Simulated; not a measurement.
# What CaTiO3 (model cell, started as cubic perovskite with Ti in the octahedra) distorts into, part 2 of 3

Which phase does CaTiO3 (model cell, started as cubic perovskite with Ti in the octahedra) fall into along its unstable mode, and how much energy does it gain?

DFT LDA, scalar-relativistic, plane waves, PAW; PAW set soft_1.

So far, highest frequency on the path or at a solved wavevector (cm⁻¹): step 2 (response at finite wavevector) 918. Also lowest frequency on the path (cm⁻¹): step 2 -221.

## 4. The mode frozen in, largest atomic shift 0.45 Å

The atoms are moved along the unstable eigenvector, the largest shift by 0.45 Å, with the cell fixed.

Input file input.yaml:

```yaml
crystal:
  lattice:
    - [3.8043919271, 3.8043919271, 0.0]
    - [3.8043919271, 0.0, 3.8043919271]
    - [3.8043919271, 0.0, -3.8043919271]
  atoms:
    - { symbol: Ca, position: [0.0, 0.0, 0.0] }
    - { symbol: Ca, position: [0.0, 0.5, 0.5] }
    - { symbol: Ti, position: [0.5, 0.25, 0.75] }
    - { symbol: Ti, position: [0.5, 0.75, 0.25] }
    - { symbol: O, position: [0.5, -0.0591421716, -0.0591421716] }
    - { symbol: O, position: [0.5, 0.5591421716, 0.5591421716] }
    - { symbol: O, position: [0.0, 0.5, 0.0] }
    - { symbol: O, position: [0.0, 0.0, 0.5] }
    - { symbol: O, position: [0.5, 0.0591421716, 0.4408578284] }
    - { symbol: O, position: [0.5, 0.4408578284, 0.0591421716] }
kpoints:
  mp_grid: { grid: [8, 8, 8] }
hamiltonian:
  xc: lda
  pseudopotentials: { kind: paw, paw: { folder: soft_1 }, xc_functional: pbe }
scf:
  occupations: { method: gaussian, width: 0.02 }
output:
  forces: true
  stress: true
  eigenvalues: true
```

Run with:

```sh
> dft run input.yaml --threads 4 --pin off --max-ram 16384MiB --backend cpu --events-out ev --progress --plain --runs-dir out
```

Numbers of over 12 decimals in the logs are rounded to 6 here.

Log:

```text
[...]
Crystal: 10 atoms, lattice volume = 110.125 Å³
Basis set: ecut = 420 eV, 2109 PW (Γ)
Bands: 50, of which v1, the nominal top of the filled ones, is band 40 counted from 1 (39 counted from 0)
Symmetry: 16 space group operations
[...]
k-points: 59 of 512
[...]
k-point 0: bands = [... 36 lower, 8.9330, 8.9330, 8.9707, 8.9707, 11.3908, 11.3908, 11.4612, 12.9922, ... 3 higher]
  k-point 1: bands = [... 36 lower, 8.7460, 8.8602, 8.9216, 8.9564, 11.5198, 11.5338, 11.6304, 13.0858, ... 3 higher]
  k-point 2: bands = [... 36 lower, 8.6530, 8.6678, 8.7661, 8.8785, 11.8468, 11.8901, 12.0042, 13.2005, ... 3 higher]
  k-point 58: bands = [... 36 lower, 7.5678, 8.6743, 8.8711, 8.8711, 11.5854, 12.8548, 12.8737, 12.8737, ... 3 higher]
[key lines of the parts left out:]
SCF converged after 9 iterations
Free energy (F): -11795.165681 eV
Fermi energy:    10.221217 eV
P = ⅓ Tr σ = -4.3089 GPa (-43.089 kbar)
```

Wall time 1.8 s (4 threads of AMD EPYC 9R45, shared host); peak memory 0.63 GiB.

Numbers from this step:

```
pressure                         : -4.309 GPa
gap on the k-mesh                : 2.296 eV
energy from the undistorted cell : -52.70 meV/atom
```

The energy, extrapolated to zero smearing, is -52.70 meV/atom against the undistorted cell.

The run ends at a pressure of -4.31 GPa, with forces up to 0.027 eV/Å.

## 5. Energy along the mode, all amplitudes (two of the runs are shown above)

An imaginary frequency means negative curvature, so the energy should fall and then rise again as anharmonic terms take over.

This step gave:

```
depth at the lowest point sampled  : 52.70 meV/atom
largest atomic shift at that point : 0.45 Å
```

Energy from the parent against largest atomic shift:

```
largest atomic shift (Å)  energy from the parent (meV/atom)
                   0.000                                  0
                   0.040                             -0.916
                   0.080                              -3.61
                   0.140                              -10.6
                   0.220                              -23.7
                   0.320                              -41.3
                   0.450                              -52.7
                   0.600                              -22.8
```

Displacement at unit largest shift by atom:

```
atom  x (Å)  y (Å)  z (Å)  size
 Ca1   0.00   0.00   0.00  0.00
 Ca2   0.00   0.00   0.00  0.00
 Ti3   0.00   0.00   0.00  0.00
 Ti4   0.00   0.00   0.00  0.00
  O5  -1.00   0.00   0.00  1.00
  O6   1.00   0.00   0.00  1.00
  O7   0.00   0.00   0.00  0.00
  O8   0.00   0.00   0.00  0.00
  O9   0.00   0.00   1.00  1.00
 O10   0.00   0.00  -1.00  1.00
```

The lowest of the steps tried is at 0.45 Å, 52.7 meV/atom below the parent; the bottom of the well need not coincide with a step.

## 6. Relaxing from the distorted cell

Starting from the lowest point found, all atoms and the cell are let go, so that strain and other modes of the same symmetry can join in.

input.yaml, as its differences from that of step 4:

```diff
@@ -22,3 +22,3 @@
 scf:
-  occupations: { method: gaussian, width: 0.02 }
+  occupations: { method: fixed }
 output:
@@ -27 +27,6 @@
   eigenvalues: true
+relax:
+  adjacent_minimum: "off"
+  f_tol: 0.002
+  max_steps: 120
+  cell: { stress_tol: 0.03 }
```

Log:

```text
[...]
Crystal: 10 atoms, lattice volume = 110.125 Å³
Basis set: ecut = 420 eV, 2109 PW (Γ)
Bands: 50, of which v1, the nominal top of the filled ones, is band 40 counted from 1 (39 counted from 0)
Symmetry: 16 space group operations
[...]
k-points: 59 of 512
[...]
SCF iter   1: F=—  HF=-11796.358359 eV  |F-HF|=—  |Δ(HF+E_count)|=         —  Δρ=6.07e-2  dr2=4.07e0  ethr=3.10e-3  ⟨swp⟩=5.0  Hψ=9772  notcnv=0  defer=365
[...]
SCF iter  10: F=-11795.165681 eV  HF=-11795.165681 eV  |F-HF|=3.81e-9  |Δ(HF+E_count)|=   8.75e-9  Δρ=2.17e-6  dr2=5.26e-9  ethr=1.25e-10  ⟨swp⟩=14.1  Hψ=14396  notcnv=0
SCF 1 converged in 10 iterations: F = -11795.165681 eV  dr2 = 5.26e-9
[...]
relax step   1: F+E_penalty+E_count = -11795.16568142 eV  Δ(F+E_penalty+E_count) = +0.000e0 eV  max|allowed force component| = 2.712e-2 eV/Å  Δτ_max = 0.0000 Å  P = -4.309 GPa  Ω = 110.125 Å³  (10 SCF iters, dr2 threshold 1.00e-7 eV, accepted)
Crystal: 10 atoms, lattice volume = 107.763 Å³
Basis set: ecut = 420 eV, 2093 PW (Γ)
[...]
iter 1 solved again at ethr=1.19e-5 eV; its pass at ethr=3.10e-3 eV (dr2=9.52e-3 eV) is discarded
[...]
SCF iter   6: F=-11795.240532 eV  HF=-11795.240532 eV  |F-HF|=9.58e-8  |Δ(HF+E_count)|=   2.13e-6  Δρ=2.72e-5  dr2=6.63e-7  ethr=1.25e-9  ⟨swp⟩=11.2  Hψ=16542  notcnv=0
SCF 2 converged in 6 iterations: F = -11795.240532 eV  dr2 = 6.63e-7
[...]
relax step   2: F+E_penalty+E_count = -11795.24053168 eV  Δ(F+E_penalty+E_count) = -7.485e-2 eV  max|allowed force component| = 2.979e-2 eV/Å  Δτ_max = 0.0200 Å  P = -0.536 GPa  Ω = 107.763 Å³  energy of the carried Pulay correction = +7.846e-3 eV  (6 SCF iters, dr2 threshold 1.00e-6 eV, accepted)
Crystal: 10 atoms, lattice volume = 107.067 Å³
[...]
SCF iter   6: F=-11795.257715 eV  HF=-11795.257715 eV  |F-HF|=7.13e-7  |Δ(HF+E_count)|=   1.12e-6  Δρ=2.96e-5  dr2=9.81e-7  ethr=1.25e-9  ⟨swp⟩=12.0  Hψ=16486  notcnv=0
SCF 3 converged in 6 iterations: F = -11795.257715 eV  dr2 = 9.81e-7
relax step   3: F+E_penalty+E_count = -11795.25771467 eV  Δ(F+E_penalty+E_count) = -1.718e-2 eV  max|allowed force component| = 1.899e-2 eV/Å  Δτ_max = 0.0119 Å  P = +0.338 GPa  Ω = 107.067 Å³  energy of the carried Pulay correction = +1.019e-2 eV  (6 SCF iters, dr2 threshold 1.00e-6 eV, accepted)
[...]
relax step   4: F+E_penalty+E_count = -11795.25770000 eV  Δ(F+E_penalty+E_count) = +1.467e-5 eV  max|allowed force component| = 7.744e-3 eV/Å  Δτ_max = 0.0014 Å  P = +0.002 GPa  Ω = 107.229 Å³  energy of the carried Pulay correction = +9.644e-3 eV  (4 SCF iters, dr2 threshold 1.00e-6 eV, accepted)
[...]
relax step   5: F+E_penalty+E_count = -11795.25770673 eV  Δ(F+E_penalty+E_count) = -6.728e-6 eV  max|allowed force component| = 3.322e-3 eV/Å  Δτ_max = 0.0019 Å  P = +0.027 GPa  Ω = 107.233 Å³  energy of the carried Pulay correction = +9.634e-3 eV  (6 SCF iters, dr2 threshold 6.99e-9 eV, accepted)
[...]
relax step   6: F+E_penalty+E_count = -11795.25768144 eV  Δ(F+E_penalty+E_count) = +2.528e-5 eV  max|allowed force component| = 3.745e-5 eV/Å  Δτ_max = 0.0005 Å  P = -0.000 GPa  Ω = 107.241 Å³  energy of the carried Pulay correction = +9.604e-3 eV  (5 SCF iters, dr2 threshold 2.53e-9 eV, accepted)
[...]
relax step   7: F+E_penalty+E_count = -11795.25031011 eV  Δ(F+E_penalty+E_count) = +7.371e-3 eV  max|allowed force component| = 1.137e-4 eV/Å  Δτ_max = 0.0000 Å  P = -0.122 GPa  Ω = 107.241 Å³  stress off target by 1.80e-1 GPa  SCF on the basis re-selected at this cell (its energy is not comparable with the rows above)  (7 SCF iters)
[...]
relax step   8: F+E_penalty+E_count = -11795.25063003 eV  Δ(F+E_penalty+E_count) = -3.199e-4 eV  max|allowed force component| = 1.131e-4 eV/Å  Δτ_max = 0.0010 Å  P = +0.005 GPa  Ω = 107.163 Å³  energy of the carried Pulay correction = +2.619e-4 eV  (5 SCF iters, dr2 threshold 8.06e-8 eV, accepted)
[...]
SCF iter   6: F=-11795.250375 eV  HF=-11795.250375 eV  |F-HF|=1.64e-11  |Δ(HF+E_count)|=  2.73e-11  Δρ=1.41e-7  dr2=1.87e-11  ethr=1.00e-12  ⟨swp⟩=4.0  Hψ=8621  notcnv=0
SCF 9 converged in 6 iterations: F = -11795.250375 eV  dr2 = 1.87e-11
relax step   9: F+E_penalty+E_count = -11795.25037461 eV  Δ(F+E_penalty+E_count) = +2.554e-4 eV  max|allowed force component| = 1.225e-4 eV/Å  Δτ_max = 0.0000 Å  P = +0.002 GPa  Ω = 107.163 Å³  stress off target by 5.91e-3 GPa  SCF on the basis re-selected at this cell (its energy is not comparable with the rows above)  (6 SCF iters)
[...]
SCF converged after 6 iterations
Free energy (F): -11795.250375 eV
[...]
Internal energy: -11795.250375 eV  (E = F + TS)
E sigma→0 (E₀):  -11795.250375 eV
Fermi energy:    9.421988 eV
[...]
--- Forces (eV/Å), atoms counted from 1 ---
  atom   1  Ca     0.00000000     0.00000000     0.00000000
  atom   2  Ca     0.00000000     0.00000000     0.00000000
  atom   3  Ti     0.00000000    -0.00000000    -0.00000000
  atom   4  Ti     0.00000000     0.00000000     0.00000000
  atom   5  O      0.00012247     0.00000000     0.00000000
  atom   6  O     -0.00012247     0.00000000     0.00000000
  atom   7  O      0.00000000     0.00000000    -0.00000000
  atom   8  O     -0.00000000     0.00000000    -0.00000000
  atom   9  O      0.00000000    -0.00000000    -0.00012247
  atom  10  O      0.00000000    -0.00000000     0.00012247
  max |Σ_I F_I| component: 2.17e-19 eV/Å
--- Stress (GPa, compression-positive) ---
        0.000290       0.000000       0.000000
        0.000000       0.005908       0.000000
        0.000000       0.000000       0.000290
  P = ⅓ Tr σ = 0.0022 GPa (0.022 kbar)
--- Band table (eV; the first three rows and the last of 59) ---
  k-point 0: bands = [... 36 lower, 9.2443, 9.2443, 9.4220, 9.4220, 11.8217, 11.8217, 11.9634, 13.5038, ... 6 higher]
  k-point 1: bands = [... 36 lower, 9.1582, 9.2215, 9.2838, 9.3250, 11.9485, 11.9604, 12.1440, 13.6078, ... 6 higher]
  k-point 2: bands = [... 36 lower, 9.0128, 9.0303, 9.1628, 9.2254, 12.2762, 12.3125, 12.5363, 13.7485, ... 6 higher]
  k-point 58: bands = [... 36 lower, 7.9143, 8.9741, 9.3482, 9.3482, 12.0724, 13.3219, 13.3219, 13.3766, ... 6 higher]
--- Relaxed structure (7 steps of the walk, 7 accepted, 2 SCFs on fresh bases) ---
  F+E_penalty+E_count = -11795.25037461 eV   max|allowed force component| = 1.225e-4 eV/Å   (the final SCF, on the basis selected at the relaxed cell)
  cell:  # Å, volume = 107.1632 Å³
    - [3.732132, 3.846819, 0]
    - [3.732132, 0.0, 3.732132]
    - [3.732132, 0.0, -3.732132]
  atoms:
    - { symbol: Ca, position: [0, 0, 0] }
    - { symbol: Ca, position: [0, 0.5, 0.5] }
    - { symbol: Ti, position: [0.5, 0.25, 0.75] }
    - { symbol: Ti, position: [0.5, 0.75, 0.25] }
    - { symbol: O, position: [0.5, -0.063090, -0.063090] }
    - { symbol: O, position: [0.5, 0.563090, 0.563090] }
    - { symbol: O, position: [0, 0.5, 0.0] }
    - { symbol: O, position: [0, 0.0, 0.5] }
    - { symbol: O, position: [0.5, 0.063090, 0.436910] }
    - { symbol: O, position: [0.5, 0.436910, 0.063090] }
```

Wall time 14 s (4 threads); peak memory 0.68 GiB.

Relaxation path:

```
step  energy less that of the first step (eV)  largest force component (eV/Å)  pressure (GPa)  volume (Å³)
   1                                   0.0000                          0.0271           -4.31       110.12
   2                                  -0.0749                          0.0298           -0.54       107.76
   3                                  -0.0920                          0.0190            0.34       107.07
   4                                  -0.0920                          0.0077            0.00       107.23
   5                                  -0.0920                          0.0033            0.03       107.23
   6                                  -0.0920                          0.0000            0.00       107.24
  7*                                  -0.0846                          0.0001           -0.12       107.24
   8                                  -0.0849                          0.0001            0.00       107.16
  9*                                  -0.0847                          0.0001            0.00       107.16
```

Relaxation steps marked * repeat the geometry before them on a plane-wave basis chosen anew for their cell, so energy and pressure can jump there.

Forces are held to the 16 operations that the run works with; a distortion that breaks them can't arise in this run.

```
conventional cell, symmetrised  before  after  change
                         a (Å)   5.380  5.278  -1.9 %
                         b (Å)   5.380  5.278  -1.9 %
                         c (Å)   7.609  7.694  +1.1 %
              volume (Å³/atom)   11.01  10.72  -2.7 %
```

The atoms that moved most (Å, as changes of fractional coordinates times the final cell):

```
atom      dx     dy      dz  length
  O6   0.029  0.000   0.000   0.029
 O10   0.000  0.000  -0.029   0.029
  O9   0.000  0.000   0.029   0.029
  O5  -0.029  0.000   0.000   0.029
```

This step gave:

```yaml
pressure: 0.002163 GPa
gap_on_the_k_mesh: 2.384 eV
volume_per_atom: 10.72 Å³
```

The distorted start has space group I4/mcm; the relaxation ends in I4/mcm.

## 7. The new phase in its own primitive cell

The relaxed structure is symmetrised, reduced to its primitive cell and relaxed tightly, as its phonons need.

input.yaml, the sections that differ from step 6:

```yaml
crystal:
  lattice:
    - [-2.6390159771, 2.6390159771, 3.8468192548]
    - [2.6390159771, -2.6390159771, 3.8468192548]
    - [2.6390159771, 2.6390159771, -3.8468192548]
  atoms:
    - { symbol: Ca, position: [0.75, 0.25, 0.5] }
    - { symbol: Ca, position: [0.25, 0.75, 0.5] }
    - { symbol: Ti, position: [0.0, 0.0, 0.0] }
    - { symbol: Ti, position: [0.5, 0.5, 0.0] }
    - { symbol: O, position: [0.8130900095, 0.3130900095, 0.126180019] }
    - { symbol: O, position: [0.1869099905, 0.6869099905, 0.873819981] }
    - { symbol: O, position: [0.75, 0.75, 0.0] }
    - { symbol: O, position: [0.25, 0.25, 0.0] }
    - { symbol: O, position: [0.3130900095, 0.1869099905, 0.5] }
    - { symbol: O, position: [0.6869099905, 0.8130900095, 0.5] }
relax:
  adjacent_minimum: "off"
  f_tol: 0.001
  max_steps: 60
  cell: { stress_tol: 0.01 }
# kpoints, hamiltonian, scf, output: as in step 6
```

Log:

```text
[...]
Crystal: 10 atoms, lattice volume = 107.163 Å³
Basis set: ecut = 420 eV, 2109 PW (Γ)
Bands: 50, of which v1, the nominal top of the filled ones, is band 40 counted from 1 (39 counted from 0)
Symmetry: 16 space group operations
[...]
k-points: 59 of 512
[...]
- { symbol: Ca, position: [0.250000, 0.750000, 0.500000] }
    - { symbol: Ti, position: [0.0, 0.0, 0.0] }
    - { symbol: Ti, position: [0.5, 0.5, 0.0] }
    - { symbol: O, position: [0.813090, 0.313090, 0.126180] }
    - { symbol: O, position: [0.186910, 0.6869099905, 0.873819981] }
    - { symbol: O, position: [0.750000, 0.750000, 0.0] }
    - { symbol: O, position: [0.25, 0.25, 0.0] }
    - { symbol: O, position: [0.313090, 0.186910, 0.5] }
    - { symbol: O, position: [0.686910, 0.813090, 0.5] }
[key lines of the parts left out:]
SCF converged after 7 iterations
Free energy (F): -11795.250375 eV
Fermi energy:    9.421988 eV
P = ⅓ Tr σ = 0.0022 GPa (0.022 kbar)
```

It took 3.5 s on 4 threads; peak memory 0.66 GiB.

Little changed from the start: no atom moved by 0.005 Å and no cell edge by 0.1 %.

Numbers from this step:

- pressure: 0.002175 GPa
- direct gap on mesh: 2.400 eV

The largest force component left is 0.086 meV/Å and the pressure is 0.002 GPa, within the tolerances set. The cell now holds 10.72 Å³/atom.

(Part 2 of 3 ends here.)

[Logs are printed without paths, hosts, clocks, repeated set-up lines and the standing remarks that a program may print on its own settings, such as how far it seeks lower states.]

[Hosts, paths, dates, database ids (printed as entryN), source tags and the programs' standing remarks are cut or masked in the printed files.]
